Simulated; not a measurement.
# SiC/GaN/Mg: a contact from a semiconductor to a metal, part 3 of 3

Aim: where the metal's Fermi level sits in the semiconductor's gap in SiC/GaN/Mg, and what the stack passes. The semiconductor is SiC zinc blende(111), undoped, with its far face capped by hydrogen, and the metal is Mg hcp(0001), with GaN wurtzite(0001) between them (whole bilayers). After relaxation the nearest pair at the metal is Mg–Ga at 2.99 Å, at a slant. The common net has a side of 3.097 Å, which strains the semiconductor by +0.0 %, the layer between by -3.8 % and the metal by -2.9 %, against typed lattice constants near PBE's. The first steps treat the bulk crystals alone.

PBE DFT, plane waves, PAW files (the session's first sound run).

So far, transmission at the Fermi level (a spin, zone mean): step 5 (the contact's transmission, atomic planes in the barrier 4 …) 0.0117; step 6 (35 atoms, atomic planes in the barrier 8, gap between the …) 4.0e-4. Also channels of the lower lead: step 5 0.0278.

### Step 9. The first cell with another functional

This step: LDA DFT, plane waves, PAW files; ballistic transmission by layer matching between semi-infinite leads.

System of this step: SiC/GaN/Mg. The cell holds 31 atoms: 7 C, 7 Si, 2 N, 2 Ga, 12 Mg and 1 H. Its edges and angles: a = 3.097 Å, b = 3.097 Å, c = 67.272 Å, α = 90.0°, β = 90.0°, γ = 120.0°. Regions: left electrode, 14 atoms (7 C and 7 Si); barrier, 4 atoms (2 N and 2 Ga); right electrode, 12 atoms (12 Mg). Vacuum lies along c.

The first cell is run again with another functional of like gap, which tests the alignment more than the gap.

File input.yaml:

```yaml
crystal:
  lattice:
    - [3.097, 0.0, 0.0]
    - [-1.5485, 2.6820806755, 0.0]
    - [0.0, 0.0, 67.2723553846]
  atoms:
    - { symbol: C, position: [0.66666667, 0.33333333, 0.120406071] }
    - { symbol: Si, position: [0.0, 0.0, 0.1298023428] }
    - { symbol: C, position: [0.0, 0.0, 0.1579946528] }
    - { symbol: Si, position: [0.33333333, 0.66666667, 0.1673909246] }
    - { symbol: C, position: [0.33333333, 0.66666667, 0.1955832345] }
    - { symbol: Si, position: [0.66666667, 0.33333333, 0.2049795063] }
    - { symbol: C, position: [0.66666667, 0.33333333, 0.2331718163] }
    - { symbol: Si, position: [0.0, 0.0, 0.2425680881] }
    - { symbol: C, position: [0.0, 0.0, 0.2707603981] }
    - { symbol: Si, position: [0.33333333, 0.66666667, 0.2801566699] }
    - { symbol: C, position: [0.33333333, 0.66666667, 0.3083489798] }
    - { symbol: Si, position: [0.66666667, 0.33333333, 0.3177452516] }
    - { symbol: C, position: [0.66666667, 0.33333333, 0.3461929007] }
    - { symbol: Si, position: [0.0, 0.0, 0.3548908734] }
    - { symbol: "N", position: [0.0, 0.0, 0.3816138775] }
    - { symbol: Ga, position: [0.33333333, 0.66666667, 0.3929670975] }
    - { symbol: "N", position: [0.33333333, 0.66666667, 0.4214331481] }
    - { symbol: Ga, position: [0.0, 0.0, 0.433383593] }
    - { symbol: Mg, position: [0.33333333, 0.66666667, 0.4689973159] }
    - { symbol: Mg, position: [0.0, 0.0, 0.5077782444] }
    - { symbol: Mg, position: [0.33333333, 0.66666667, 0.5464089861] }
    - { symbol: Mg, position: [0.0, 0.0, 0.5852463622] }
    - { symbol: Mg, position: [0.33333333, 0.66666667, 0.6240837383] }
    - { symbol: Mg, position: [0.0, 0.0, 0.6629211143] }
    - { symbol: Mg, position: [0.33333333, 0.66666667, 0.7017584904] }
    - { symbol: Mg, position: [0.0, 0.0, 0.7405958665] }
    - { symbol: Mg, position: [0.33333333, 0.66666667, 0.7794332425] }
    - { symbol: Mg, position: [0.0, 0.0, 0.8182706186] }
    - { symbol: Mg, position: [0.33333333, 0.66666667, 0.8571079947] }
    - { symbol: Mg, position: [0.0, 0.0, 0.8959453707] }
    - { symbol: H, position: [0.66666667, 0.33333333, 0.1040546293] }
kpoints:
  mp_grid: { grid: [12, 12, 1] }
scf:
  occupations: { method: fermi_dirac, width: 0.1 }
  max_iter: 150
hamiltonian:
  xc: lda
efield:
  axis: 3
  dipole_correction: true
output:
  transmission:
    kmesh: [18, 18]
    e_range: [-2.5, 2.5]
    de: 0.05
    leads: [[5, 7], [24, 26]]
  dos: { projected: true, e_range: [-6, 5], de: 0.05 }
  write_potential: true
  write_density: true
  volumetric_format: npy
```

Run with:

```console
$ dft run input.yaml --threads 4 --pin off --max-ram 16384MiB --backend cpu --events-out ev --progress --plain --runs-dir out
```

It took 3.2 min on 4 threads of Arm Neoverse V2, shared host; peak memory 2.8 GiB.

Numbers from this step:

```
free energy                                         : -36963.7564 eV
Fermi energy                                        : 5.899 eV
transmission at the Fermi level (a spin, zone mean) : 0.01236
potential step in the lower lead                    : 124.3 meV
potential step in the upper lead                    : 12.4 meV
```

One spin. Transmission, zone mean against energy, zero at the Fermi level:

| energy (eV) | transmission, zone mean |
| --- | --- |
| -2.400 | 0.0465 |
| -2.200 | 0.0282 |
| -2.000 | 0.0134 |
| -1.800 | 0.00704 |
| -1.600 | 6.5e-4 |
| -1.400 | 0 |
| -1.200 | 0 |
| -1.000 | 0 |
| -0.800 | 0 |
| -0.600 | 0 |
| -0.400 | 0 |
| -0.200 | 0 |
| 0.000 | 0.0124 |
| 0.200 | 0.0210 |
| 0.400 | 0.0300 |
| 0.600 | 0.0468 |
| 0.800 | 0.0442 |
| 1.000 | 0.0649 |
| 1.200 | 0.0776 |
| 1.400 | 0.0936 |
| 1.600 | 0.116 |
| 1.800 | 0.163 |
| 2.000 | 0.165 |
| 2.050 | 0.177 |
| 2.200 | 0.158 |
| 2.400 | 0.242 |

One spin. Table of open channels, zone mean by energy, zero at the Fermi level:

| energy (eV) | lower lead | upper lead |
| --- | --- | --- |
| -2.400 | 0.861 | 0.836 |
| -2.200 | 0.620 | 0.873 |
| -2.000 | 0.435 | 0.929 |
| -1.800 | 0.287 | 0.944 |
| -1.600 | 0.120 | 0.910 |
| -1.400 | 0 | 0.985 |
| -1.200 | 0 | 1.00 |
| -1.000 | 0 | 1.04 |
| -0.800 | 0 | 0.985 |
| -0.600 | 0 | 0.929 |
| -0.400 | 0 | 0.818 |
| -0.200 | 0 | 0.892 |
| 0.000 | 0.0278 | 0.873 |
| 0.200 | 0.0648 | 0.948 |
| 0.400 | 0.120 | 0.954 |
| 0.600 | 0.176 | 1.08 |
| 0.800 | 0.213 | 1.42 |
| 1.000 | 0.306 | 1.27 |
| 1.200 | 0.343 | 1.25 |
| 1.400 | 0.361 | 1.32 |
| 1.600 | 0.528 | 1.32 |
| 1.800 | 0.602 | 1.30 |
| 2.000 | 0.639 | 1.32 |
| 2.200 | 0.713 | 1.41 |
| 2.400 | 0.861 | 1.47 |

Transmission over k1 and k2. At 0.0000 eV from the Fermi level.

Ten even steps from '_' (0.000) to '@' (0.490):
```
__@@______________@@________________
____________________________________
____________________________________
____________________________________
____________________________________
____________________________________
____________________________________
____________________________________
##@@______________________________@@
____________________________________
____________________________________
____________________________________
____________________________________
____________________________________
____________________________________
____________________________________
__________________@@______________@@
##________________##________________
```
Columns: k1 (b1) from -0.5 to 0.444; rows upwards: k2 (b2) from -0.5 to 0.444.

Projected DOS an atom over height of the atomic layer and energy from the Fermi level. Layers: H C Si C Si C Si C Si C Si C Si C Si N Ga N Ga Mg Mg Mg Mg Mg Mg Mg Mg Mg Mg Mg Mg; projections on atoms miss part of the total, and the computed bands can run out at the top of the range; a column is the mean of 2 neighbouring layers, the last of those left over.

Ten even steps from '0' (0.000 states/eV) to '9' (0.639 states/eV), each cell a mean:
```
2533333453000000
2444444442000000
2544455552000000
2455545452000001
2222334443111111
1222222433111111
0111222322111111
0011111112111112
0000011113222222
0000000013222212
0000000002221111
0000000002122222
0000000003223334
2222100024344444
3455431054444444
4777664274444444
5987886474444444
4978889763333334
5988878973444433
5787888883333333
5565677873333332
6555667841222221
```
Columns: height of the atomic layer (Å) from 7.55 to 60.3 (not evenly spaced); rows upwards: energy from the Fermi level (eV) from -6 to 5.

The semiconductor's channels close between -1.50 and -0.15 eV. In the worse lead the potential repeats within 124 meV, which the program flags as too much for a lead, so a field runs through the lead, as a polar stacking gives, or the lead is short. At one or more of this run's solves the program warned of density in the dipole ramp over its bound, where dipole, forces and levels can be off.

### Step 10. The same cell, other settings: scf.lower_state_search = "off" and basis.ecutrho_ratio = 12

This step: PBE DFT, plane waves, PAW files; ballistic transmission by layer matching between semi-infinite leads; changed: scf.lower_state_search = "off", basis.ecutrho_ratio = 12.

This run repeats an earlier one, its twin (the mis run, 4 atomic planes between the electrodes), with two settings changed (scf.lower_state_search, basis.ecutrho_ratio; files written aside). It is meant to test how the run responds and whether the cutoff of the density is converged. Where the input is shown as a difference, that is against the step before, not the twin.

Edit input.yaml of step 9 so:

```diff
@@ -42,4 +42,5 @@
   max_iter: 150
+  lower_state_search: "off"
 hamiltonian:
-  xc: lda
+  xc: pbe
 efield:
@@ -57 +58,3 @@
   volumetric_format: npy
+basis:
+  ecutrho_ratio: 12
```

Elapsed: 2.9 min, on 4 threads; peak memory 3.5 GiB.

Numbers from this step:

- free energy: -37646.8763 eV
- Fermi energy: 6.127 eV
- transmission at the Fermi level (a spin, zone mean): 0.01167
- potential step in the lower lead: 125.2 meV
- potential step in the upper lead: 12.5 meV

One spin. Table of transmission, zone mean by energy, zero at the Fermi level:

| energy (eV) | transmission, zone mean |
| --- | --- |
| -2.400 | 0.0488 |
| -2.200 | 0.0268 |
| -2.000 | 0.0183 |
| -1.800 | 0.00645 |
| -1.600 | 0 |
| -1.400 | 0 |
| -1.200 | 0 |
| -1.000 | 0 |
| -0.800 | 0 |
| -0.600 | 0 |
| -0.400 | 0 |
| -0.200 | 0 |
| 0.000 | 0.0117 |
| 0.200 | 0.0198 |
| 0.400 | 0.0282 |
| 0.600 | 0.0439 |
| 0.800 | 0.0413 |
| 1.000 | 0.0616 |
| 1.200 | 0.0748 |
| 1.400 | 0.0877 |
| 1.600 | 0.104 |
| 1.800 | 0.142 |
| 2.000 | 0.161 |
| 2.100 | 0.176 |
| 2.200 | 0.149 |
| 2.400 | 0.221 |

One spin. Open channels, zone mean against energy, zero at the Fermi level:

| energy (eV) | lower lead | upper lead |
| --- | --- | --- |
| -2.400 | 0.769 | 0.836 |
| -2.200 | 0.583 | 0.873 |
| -2.000 | 0.435 | 0.929 |
| -1.800 | 0.287 | 0.944 |
| -1.600 | 0.0648 | 0.907 |
| -1.400 | 0 | 0.948 |
| -1.200 | 0 | 1.00 |
| -1.000 | 0 | 1.02 |
| -0.800 | 0 | 0.910 |
| -0.600 | 0 | 0.836 |
| -0.400 | 0 | 0.806 |
| -0.200 | 0 | 0.892 |
| 0.000 | 0.0278 | 0.873 |
| 0.200 | 0.0648 | 0.929 |
| 0.400 | 0.120 | 0.954 |
| 0.600 | 0.176 | 1.01 |
| 0.800 | 0.213 | 1.27 |
| 1.000 | 0.306 | 1.27 |
| 1.200 | 0.343 | 1.25 |
| 1.400 | 0.361 | 1.32 |
| 1.600 | 0.509 | 1.32 |
| 1.800 | 0.565 | 1.19 |
| 2.000 | 0.602 | 1.28 |
| 2.200 | 0.639 | 1.34 |
| 2.400 | 0.843 | 1.47 |

Transmission over k1 and k2. At 0.0000 eV from the Fermi level.

Values, 12 rows by 16 columns, each cell a mean:
```
0.034 0.240 0.000 0.000 0.000 0.000 0.000 0.000 0.274 0.000 0.000 0.000 0.000 0.000 0.000 0.000
0.000 0.000 0.000 0.000 0.000 0.000 0.000 0.000 0.000 0.000 0.000 0.000 0.000 0.000 0.000 0.000
0.000 0.000 0.000 0.000 0.000 0.000 0.000 0.000 0.000 0.000 0.000 0.000 0.000 0.000 0.000 0.000
0.000 0.000 0.000 0.000 0.000 0.000 0.000 0.000 0.000 0.000 0.000 0.000 0.000 0.000 0.000 0.000
0.000 0.000 0.000 0.000 0.000 0.000 0.000 0.000 0.000 0.000 0.000 0.000 0.000 0.000 0.000 0.000
0.233 0.240 0.000 0.000 0.000 0.000 0.000 0.000 0.000 0.000 0.000 0.000 0.000 0.000 0.000 0.274
0.000 0.000 0.000 0.000 0.000 0.000 0.000 0.000 0.000 0.000 0.000 0.000 0.000 0.000 0.000 0.000
0.000 0.000 0.000 0.000 0.000 0.000 0.000 0.000 0.000 0.000 0.000 0.000 0.000 0.000 0.000 0.000
0.000 0.000 0.000 0.000 0.000 0.000 0.000 0.000 0.000 0.000 0.000 0.000 0.000 0.000 0.000 0.000
0.000 0.000 0.000 0.000 0.000 0.000 0.000 0.000 0.000 0.000 0.000 0.000 0.000 0.000 0.000 0.000
0.000 0.000 0.000 0.000 0.000 0.000 0.000 0.000 0.137 0.000 0.000 0.000 0.000 0.000 0.000 0.137
0.198 0.000 0.000 0.000 0.000 0.000 0.000 0.000 0.335 0.000 0.000 0.000 0.000 0.000 0.000 0.137
```
Columns: k1 (b1) from -0.5 to 0.444; rows upwards: k2 (b2) from -0.5 to 0.444.

Projected DOS an atom over height of the atomic layer and energy from the Fermi level. Layers: H C Si C Si C Si C Si C Si C Si C Si N Ga N Ga Mg Mg Mg Mg Mg Mg Mg Mg Mg Mg Mg Mg; projections on atoms miss part of the total, and the computed bands can run out at the top of the range; a column is the mean of 2 neighbouring layers, the last of those left over.

Ten even steps from '0' (0.000 states/eV) to '9' (0.643 states/eV), each cell a mean:
```
2433333343000000
2444444442000000
2544455542000000
2455545452011001
2222333443111111
1222222433111111
0111222322111111
0011111112111112
0000011113222222
0000000013222212
0000000002221111
0000000002122222
0000000003223334
2221100024343344
3455421054444444
4776654274444444
5987886474444434
4978899763333334
5988878983444433
4787888883333333
5666677983333332
6455667841222221
```
Columns: height of the atomic layer (Å) from 7.55 to 60.3 (not evenly spaced); rows upwards: energy from the Fermi level (eV) from -6 to 5.

The mean transmission between -2.50 and +2.50 eV is 0.0508 against 0.0508 in the twin: no change within 1 %. At one or more of this run's solves the program warned of density in the dipole ramp over its bound, where dipole, forces and levels can be off.

### Step 11. Outcome

```
valence edge of the semiconductor lead against the Fermi level, 4 planes     : -1.55 eV
conduction edge of the semiconductor lead against the Fermi level, 4 planes  : -0.15 eV
valence edge of the semiconductor lead against the Fermi level, 8 planes     : -1.55 eV
conduction edge of the semiconductor lead against the Fermi level, 8 planes  : -0.15 eV
valence edge of the semiconductor lead against the Fermi level, 12 planes    : -1.55 eV
conduction edge of the semiconductor lead against the Fermi level, 12 planes : -0.15 eV
valence edge of the semiconductor lead against the Fermi level, LDA          : -1.50 eV
conduction edge of the semiconductor lead against the Fermi level, LDA       : -0.15 eV
```

**Reading.** The metal's Fermi level lies inside the conduction band of the semiconductor (edges at -1.55 and -0.15 eV), so no Schottky barrier is left for electrons in the semiconductor, and the layer between limits the current. The edges are read from the typed mesh and energy grid, to 0.05 eV at best; the semiconductor's potential still steps by 125 meV a period, so they depend on where the lead is cut. Adding 8 atomic planes to the layer under the metal moves the conduction edge by +0.00 eV, about one grid step or less. LDA moves the edges to -1.50 and -0.15 eV, 1.35 eV apart on the grid against 1.40 eV. The semiconductor is undoped and only a few nanometres thick, with its far face capped by hydrogen. A semilocal functional narrows gaps, and the two barriers add up to the gap, so their sum is too small. No spin-orbit coupling, phonons, disorder or image charges enter; the interfaces are ordered, one cell wide and lattice-matched by strain. Semilocal gaps are too small, which can bring a band edge of the barrier nearer to the Fermi level than it is.

[Logs are printed without paths, hosts, clocks, repeated set-up lines and the standing remarks that a program may print on its own settings, such as how far it seeks lower states.]

[Hosts, paths, dates, database ids (printed as entryN), source tags and the programs' standing remarks are cut or masked in the printed files.]
